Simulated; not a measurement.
# What other settings do to the phonons of TlSe3F (built on the sites of a database entry of TlIO3), part 2 of 3

Wanted: the effect of changed and faulty phonon settings on TlSe3F (built on the sites of a database entry of TlIO3).

DFT PBEsol, scalar-relativistic, plane waves, PAW.

So far. Step 2 (Linear response at the zone centre): Before it was imposed, the acoustic sum rule was missed by 8.5e-5 eV/Å² and the charge sum rule by 0.0071 e. Small misses are needed for a sound result but don't prove that mesh and cutoff are converged. The lowest optical mode is real, 18.9 cm⁻¹.

The structure was built from a prototype and need not be the compound's stable phase.

### Step 3. Phonons on a q mesh

Stability and thermal properties need the whole zone. Linear response on a 2×2×2 q mesh gives force constants as far as a supercell of that size would, and the tensors from the zone-centre run are typed in so that the long-range dipole term is interpolated apart.

input.yaml

```yaml
crystal:
  lattice:
    - [3.4285232222, 1.9794570636, 2.961194869]
    - [-3.4285232222, 1.9794570636, 2.961194869]
    - [0.0, -3.9589193521, 2.9611913764]
  atoms:
    - { symbol: Tl, position: [-0.104526883, -0.104526883, -0.104526883] }
    - { symbol: F, position: [0.6268922782, 0.6268922782, 0.6268922782] }
    - { symbol: Se, position: [1.0372437745, 0.3890454202, 0.3890454202] }
    - { symbol: Se, position: [0.3890454202, 1.0372437745, 0.3890454202] }
    - { symbol: Se, position: [0.3890454202, 0.3890454202, 1.0372437745] }
kpoints:
  mp_grid: { grid: [6, 6, 6] }
hamiltonian:
  xc: pbesol
scf:
  occupations: { method: fixed }
output:
  eigenvalues: true
phonons:
  method: dfpt
  qmesh: [2, 2, 2]
  temperatures: { t_max: 1000, t_step: 50 }
  qpath:
    path:
      - [[0.0, 0.0, 0.0], [0.5, 0.5, 0.5], [0.53543502, 0.46456498, 0.5]]
      - [[0.5, -0.46456498, 0.46456498], [0.5, 0.0, 0.0], [0.0, 0.0, 0.0], [0.48228249, -0.48228249, 0.0]]
      - [[0.51771751, 0.0, 0.48228249], [0.5, 0.0, 0.5], [0.0, 0.0, 0.0]]
    npoints: 10
  non_analytic_term:
    high_frequency_dielectric_tensor: [[13.0475, 0.0, 0.0], [0.0, 13.0475, 0.0], [0.0, 0.0, 17.5011]]
    born_effective_charges:
      - { species: Tl, tensor: [[1.7195, 0.0, 0.0], [0.0, 1.7195, 0.0], [0.0, 0.0, 3.5285]] }
      - { species: F, tensor: [[-2.4101, 0.0, 0.0], [0.0, -2.4101, 0.0], [0.0, 0.0, -1.9232]] }
      - { species: Se, tensor: [[0.8445, 1.064, 0.8167], [1.064, -0.3841, 0.4715], [1.8943, 1.0937, -0.5351]] }
      - { species: Se, tensor: [[0.8445, -1.064, -0.8167], [-1.064, -0.3841, 0.4715], [-1.8943, 1.0937, -0.5351]] }
      - { species: Se, tensor: [[-0.9984, 0.0, 0.0], [0.0, 1.4588, -0.943], [0.0, -2.1874, -0.5351]] }
    source: "zone-centre run at this cell"
```

On the command line:

```bash
> dft run input.yaml --threads 8 --pin off --max-ram 14336MiB --backend cpu --events-out ev --progress --plain --runs-dir out
```

Numbers of over 12 decimals in the logs are rounded to 6 here.

The program printed:

```text
Warning: phonons: the dynamical matrix that this run interpolates holds no multipole term above the dipole-dipole one, and a site of this crystal is no centre of inversion, so its interpolated transverse optical and acoustic branches and sound speeds can stay off near Gamma, and the density of states and the thermodynamics with them. What a run solves at a wave vector of phonons.qpoints, Gamma apart, where the deck admits one, is free of this, and under fd what a larger phonons.supercell samples
[...]
Crystal: 5 atoms, lattice volume = 120.579 Å³
Basis set: ecut = 420 eV, 2361 PW (Γ), exchange–correlation on 72×72×72 points (8 copies of the dense FFT grid, shifted against one another)
Bands: 41, of which v1, the nominal top of the filled ones, is band 34 counted from 1 (33 counted from 0)
Symmetry: 6 space group operations
k-points: 32 of 216 (time reversal used)
[...]
SCF iter   1: F=—  HF=-28367.598320 eV  |F-HF|=—  |Δ(HF+E_count)|=         —  Δρ=1.22e-2  dr2=1.63e-1  ethr=1.77e-3  ⟨swp⟩=5.0  Hψ=4509  notcnv=0  defer=145
[...]
SCF iter  11: F=-28367.560337 eV  HF=-28367.560337 eV  |F-HF|=3.64e-12  |Δ(HF+E_count)|=  2.18e-11  Δρ=3.25e-8  dr2=1.39e-12  ethr=1.00e-12  ⟨swp⟩=10.9  Hψ=6930  notcnv=0
SCF 1 converged in 11 iterations: F = -28367.560337 eV  dr2 = 1.39e-12
[...]
NSCF: frozen V_eff on 32 k-points
[...]
DFPT response loops at q = (0, 0, 0) (fractional): preconditioner auto → Resta (q_TF=auto, 2.480 Å⁻¹)  ε∞=14.7 (no band partly filled); β = 1.00, the filter's whole step (`scf.mixing.beta` (0.50) is not read by the response loops at its default; to damp them type it under 1.00, their step now; it binds the ground state too); Broyden in place of MSR1
[...]
SCF converged after 11 iterations
Free energy (F): -28367.560337 eV
[...]
Internal energy: -28367.560337 eV  (E = F + TS)
E sigma→0 (E₀):  -28367.560337 eV
Fermi energy:    7.250294 eV
[...]
--- Band table (eV; the first three rows and the last of 32) ---
  k-point 0: bands = [... 30 lower, 4.1261, 5.1715, 5.9349, 5.9349, 7.6674, 9.1724, 9.1724, 12.3355, ... 3 higher]
  k-point 1: bands = [... 30 lower, 4.4810, 5.1154, 5.7807, 6.1211, 7.6631, 9.2238, 9.2249, 11.5861, ... 3 higher]
  k-point 2: bands = [... 30 lower, 4.6363, 5.2491, 5.5542, 6.4898, 7.5838, 9.2457, 9.3023, 10.6822, ... 3 higher]
  k-point 31: bands = [... 30 lower, 4.3802, 4.9185, 7.2503, 7.2503, 8.7328, 9.3882, 9.3882, 11.5890, ... 3 higher]
--- Phonons (Γ-DFPT): 6 representative perturbations + reference (Σ response iterations 20) ---
  ASR residual: 2.008e-5 → 0.000e0 eV/Å²; symmetrization residual: 3.340e-6 eV/Å²
  ASR residual per site (eV/Å²): 1.67e-5 1.77e-5 1.39e-5 1.39e-5 2.01e-5
[...]
--- Phonons (arbitrary-q DFPT): 4 irreducible q on the 2×2×2 mesh ---
  q = [0.0000, 0.0000, 0.0000] (star 1, of the zone-centre solve; hermiticity 6.06e-7, symmetrization 1.18e-7): -0.00 -0.00 -0.00 18.88 18.88 42.15 45.59 45.88 45.88 96.23 96.23 194.34 194.34 237.27 296.58
  q = [0.0000, 0.0000, -0.5000] (star 3, 12 solved perturbations in 948 linear systems a pass and spin channel, the states on 112 of 216 k-point pairs; hermiticity 7.75e-7, symmetrization 3.88e-12): -52.29 -14.88 19.39 23.12 33.96 42.91 47.50 65.23 82.34 87.78 113.82 192.66 194.24 262.22 280.84
  q = [0.0000, -0.5000, -0.5000] (star 3, 9 solved perturbations on 112 of 216 k-point pairs; hermiticity 9.64e-7, symmetrization 5.52e-8): -39.81 -32.45 17.51 28.21 37.42 39.42 52.33 67.45 73.17 82.30 114.83 197.87 198.91 250.35 287.72
[...]
sum rule: each row above includes the acoustic sum rule's correction from the zone centre's row sums; it moved no ω² by more than (0.50 cm⁻¹)²
  mesh force constants: q→R imaginary residual 0.00e0; ASR residual 2.008e-5 → 0.000e0 eV/Å²; symmetrization residual 1.421e-14 eV/Å²
  interpolated dispersion: 74 rows × 15 modes
  density of states and harmonic sums: on the 14×14×14 q-mesh, interpolated from the force constants of a 2×2×2 supercell (with the dipole–dipole term of supplied tensors)
  largest difference from the sums on the solved wave vectors: F 4.72e-2 eV, S 5.87e-5 and C_V 1.15e-5 eV/K
  zero-point energy: 0.089076 eV/cell   skipped modes (ω ≤ 0): 521, of them read as no rigid motion or as one in doubt: 518 (1.866e0 modes/cell left out, lowest -55.97 cm⁻¹)   left out of the sums: 1.24e-1 of the cell's modes: C_V's classical limit lies that fraction below 3 k_B per atom; for a crystal, a wire or a layer, F and S can be off by more, and a phonons.interpolated_qmesh denser along its periods is the remedy for the sampling
```

The job ended after 67 s (8 threads of AMD EPYC 9R45, shared host; peak memory 1.8 GiB; 8.3 min of CPU time).

Numbers from this step:

```yaml
sum_rule_residual_before_enforcement: 2.01e-5 eV/Å²
lowest_frequency_on_the_path: -52.29 cm⁻¹
highest_frequency_on_the_path_or_at_a_solved_wavevector: 309.8 cm⁻¹
lowest_optical_zone_centre_mode: 18.88 cm⁻¹
lowest_mode_on_the_q_mesh_acoustic_modes_at_gamma_apart: -52.29 cm⁻¹
```

Frequencies (cm⁻¹) solved at each irreducible wavevector; negative means imaginary. Frequencies by wavevector, by row:

| q in reciprocal lattice units | star | mode 1 | mode 2 | mode 3 | mode 4 | mode 13 | mode 14 | mode 15 |
| --- | --- | --- | --- | --- | --- | --- | --- | --- |
| 0 0 0 | 1 | 0 | 0 | 0 | 18.9 | 194.3 | 237.3 | 296.6 |
| 0 0 -0.5 | 3 | -52.3 | -14.9 | 19.4 | 23.1 | 194.2 | 262.2 | 280.8 |
| 0 -0.5 -0.5 | 3 | -39.8 | -32.5 | 17.5 | 28.2 | 198.9 | 250.3 | 287.7 |
| -0.5 -0.5 -0.5 | 1 | -39.7 | 24.2 | 24.2 | 26.2 | 201.8 | 243.9 | 298.5 |

Symmetry leaves 4 wavevectors to solve. The lowest mode among them, the acoustic zeros apart, lies at q = (0, 0, -0.5) and is imaginary, 52.3i cm⁻¹, so the energy falls along it.

### Step 4. Test: the unrelaxed cell

The change under test: the unrelaxed cell. Away from rest the second derivatives are not those of a minimum. Against the base run the input also has its own field response in place of the typed tensors and a cap on SCF iterations.

input.yaml

```yaml
crystal:
  lattice:
    - [3.36242, 1.94129, 2.83379]
    - [-3.36242, 1.94129, 2.83379]
    - [0.0, -3.88259, 2.83379]
  atoms:
    - { symbol: Tl, position: [0.00875085, 0.00875085, 0.00875085] }
    - { symbol: F, position: [0.50186733, 0.50186733, 0.50186733] }
    - { symbol: Se, position: [0.90328765, 0.46189709, 0.46189709] }
    - { symbol: Se, position: [0.46189709, 0.90328765, 0.46189709] }
    - { symbol: Se, position: [0.46189709, 0.46189709, 0.90328765] }
kpoints:
  mp_grid: { grid: [6, 6, 6] }
hamiltonian:
  xc: pbesol
scf:
  occupations: { method: fixed }
  max_iter: 80
output:
  eigenvalues: true
phonons:
  method: dfpt
  dielectric: true
  rigid_motions: translations
  qmesh: [2, 2, 2]
  temperatures: { t_max: 1000, t_step: 50 }
  qpath:
    path:
      - [[0.0, 0.0, 0.0], [0.5, 0.5, 0.5], [0.53543502, 0.46456498, 0.5]]
      - [[0.5, -0.46456498, 0.46456498], [0.5, 0.0, 0.0], [0.0, 0.0, 0.0], [0.48228249, -0.48228249, 0.0]]
      - [[0.51771751, 0.0, 0.48228249], [0.5, 0.0, 0.5], [0.0, 0.0, 0.0]]
    npoints: 10
```

The program printed:

```text
Warning: phonons: the dynamical matrix that this run interpolates holds no multipole term above the dipole-dipole one, and a site of this crystal is no centre of inversion, so its interpolated transverse optical and acoustic branches and sound speeds can stay off near Gamma, and the density of states and the thermodynamics with them. What a run solves at a wave vector of phonons.qpoints, Gamma apart, where the deck admits one, is free of this, and under fd what a larger phonons.supercell samples
Engine: dft, x86_64-unknown-linux-gnu
Pseudopotentials: kind: paw
Pseudopotential: Tl, paw, valence charge 13, recommended cutoff 420 eV (normal), Tl.paw
Pseudopotential: F, paw, valence charge 7, recommended cutoff 420 eV (normal), F.paw
Pseudopotential: Se, paw, valence charge 16, recommended cutoff 420 eV (normal), Se.paw
Functional definition: PBEsol
  exchange = pbesol_x
  correlation = pbesol_c
Crystal: 5 atoms, lattice volume = 110.984 Å³
Basis set: ecut = 420 eV, 2151 PW (Γ), exchange–correlation on 72×72×72 points (8 copies of the dense FFT grid, shifted against one another)
Bands: 41, of which v1, the nominal top of the filled ones, is band 34 counted from 1 (33 counted from 0)
Symmetry: 6 space group operations
k-points: 112 of 216 (irreducible under 1 space group operation, time reversal used)
Non-local potential: Tl, projectors of the file, l = 0: 2, l = 1: 2, l = 2: 2, l = 3: 1
Non-local potential: F, projectors of the file, l = 0: 2, l = 1: 2, l = 2: 1
Non-local potential: Se, projectors of the file, l = 0: 2, l = 1: 2, l = 2: 3, l = 3: 1
PAW form: soft (Blöchl's): semilocal exchange-correlation on the pseudo side does not see the compensation charge
PAW frozen core: Tl, regenerated for the run's functional, and the local potential with it (the file was generated under x = pbe(κ = 0.804, μ = 0.219515), c = pbe(β = 0.066725))
PAW frozen core: F, regenerated for the run's functional, and the local potential with it (the file was generated under x = pbe(κ = 0.804, μ = 0.219515), c = pbe(β = 0.066725))
PAW frozen core: Se, regenerated for the run's functional, and the local potential with it (the file was generated under x = pbe(κ = 0.804, μ = 0.219515), c = pbe(β = 0.066725))
PAW one-centre angular grid: Tl, 590 points (default); XC on 64 Gauss nodes
PAW one-centre angular grid: F, 110 points (default); XC on 64 Gauss nodes
PAW one-centre angular grid: Se, 590 points (default); XC on 64 Gauss nodes
Initial density: superposition of atomic densities (neutral atoms: chi_scale 0, normalization atom), corrected by the library's trained network
Initial wavefunctions: pseudopotential atomic-orbital guess
Functional: x = pbesol(κ = 0.804, μ = 0.123457), c = pbesol(β = 0.046)
[...]
SCF iter   6: F=—  HF=-28363.614760 eV  |F-HF|=—  |Δ(HF+E_count)|=   5.31e-6  Δρ=3.22e-5  dr2=1.01e-6  ethr=2.38e-8  ⟨swp⟩=2.0  Hψ=8288  notcnv=0  defer=112
SCF iter   7: F=—  HF=-28363.614762 eV  |F-HF|=—  |Δ(HF+E_count)|=   1.90e-6  Δρ=7.09e-6  dr2=5.65e-8  ethr=1.49e-9  ⟨swp⟩=2.0  Hψ=6496  notcnv=0  defer=112
SCF iter   8: F=—  HF=-28363.614762 eV  |F-HF|=—  |Δ(HF+E_count)|=   2.95e-8  Δρ=1.77e-6  dr2=3.66e-9  ethr=8.30e-11  ⟨swp⟩=2.0  Hψ=6186  notcnv=0  defer=112
SCF iter   9: F=—  HF=-28363.614762 eV  |F-HF|=—  |Δ(HF+E_count)|=  9.68e-10  Δρ=4.32e-7  dr2=2.32e-10  ethr=5.38e-12  ⟨swp⟩=2.0  Hψ=6126  notcnv=0  defer=112
SCF iter  10: F=-28363.614762 eV  HF=-28363.614762 eV  |F-HF|=7.28e-12  |Δ(HF+E_count)|=  5.82e-11  Δρ=1.04e-7  dr2=1.31e-11  ethr=1.00e-12  ⟨swp⟩=10.7  Hψ=25240  notcnv=0
SCF 1 converged in 10 iterations: F = -28363.614762 eV  dr2 = 1.31e-11
[...]
NSCF: frozen V_eff on 112 k-points
NSCF: frozen V_eff on 112 k-points
[...]
WARN: response: filled and empty bands overlap between k-points by at least 0.999762 eV. The response is that of the bands as a fill by count takes them. With its lowest levels filled, this crystal is a metal, whose carriers screen fields and displacements
DFPT response loops at Γ: preconditioner auto → none (the input reference at scf.mixing.eps_inf says where Resta's filter doesn't serve); β = 0.50; Broyden in place of MSR1
Step failed. What follows is not a result of the run: it is the report of the last solve that finished, which converged after 10 SCF iterations.
Free energy (F): -28363.614762 eV
Harris-Foulkes:  -28363.614762 eV  (|F-HF|=7.28e-12)
Internal energy: -28363.614762 eV  (E = F + TS)
E sigma→0 (E₀):  -28363.614762 eV
Fermi energy:    8.956269 eV
--- Per-component energies (eV) ---
  E_band       = -1205.162201
  E_kinetic    = 893.609211
  E_local      = -8967.011303  (includes V_loc(G=0)·N_el)
  E_nonlocal   = -1379.995099
  E_hartree    = 4236.240839
  E_xc         = -614.990758
  E_vxc        = -534.556667  (∫ρ·V_xc dr)
  E_paw        = -15816.152320  (= ΣΔE_a)
  E_vpaw       = 310.309416  (= ΣTr[D̂ρ^β])
  E_aug_tail   = 0.000499  (compensation charges beyond the density's cutoff)
  E_ewald      = -6718.421890
  E_core_change = 3.106059  (= ΣΔE_core)
  E_smearing   = -0.000000  (= −TS)
  E_closure    = 0.000000  (closes the sum)
  Σ components = -28363.614762   (vs F -28363.614762, Δ=0.00e0)
--- Band table (eV; the first three rows and the last of 112) ---
  k-point 0: bands = [... 30 lower, 6.0057, 7.0010, 7.0010, 7.6528, 9.3919, 10.2730, 10.2730, 13.2334, ... 3 higher]
  k-point 1: bands = [... 30 lower, 6.5651, 6.8568, 6.9205, 7.6012, 9.1997, 9.9190, 10.2008, 12.6680, ... 3 higher]
  k-point 2: bands = [... 30 lower, 6.6993, 6.7066, 7.4135, 7.5564, 8.6788, 9.4820, 10.1139, 11.7302, ... 3 higher]
  k-point 111: bands = [... 30 lower, 4.8245, 5.4260, 8.9563, 8.9563, 9.1106, 9.5853, 9.5853, 13.6916, ... 3 higher]
End of that report.
Error: the field response needs the Berry phase's gradient on the k-mesh, which is undefined here: in spin channel 0, the occupied spaces of the k-point (-0.5000, 0.1667, 0.1667) (fractional) and its neighbour (-0.1667, 0.0000, 0.0000) away have decoupled. A denser mesh along that step (kpoints.mp_grid for the run's own mesh) may help, unless the gap nearly closes between the two points
```

Run time: 4.9 s. Hardware: 8 threads; peak memory 1.7 GiB.

The run ended with an error after its SCF cycle had converged; no result of it is taken.

The program's message: “the field response needs the Berry phase's gradient on the k-mesh, which is undefined here: in spin channel 0, the occupied spaces of the k-point (-0.5000, 0.1667, 0.1667) (fractional) and its neighbo …”

The fault put into the input: phonons at the unrelaxed input cell.

(Continued in part 3 of 3.)

[Logs are printed without paths, hosts, clocks, repeated set-up lines and the standing remarks that a program may print on its own settings, such as how far it seeks lower states.]

[Hosts, paths, dates, database ids (printed as entryN), source tags and the programs' standing remarks are cut or masked in the printed files.]
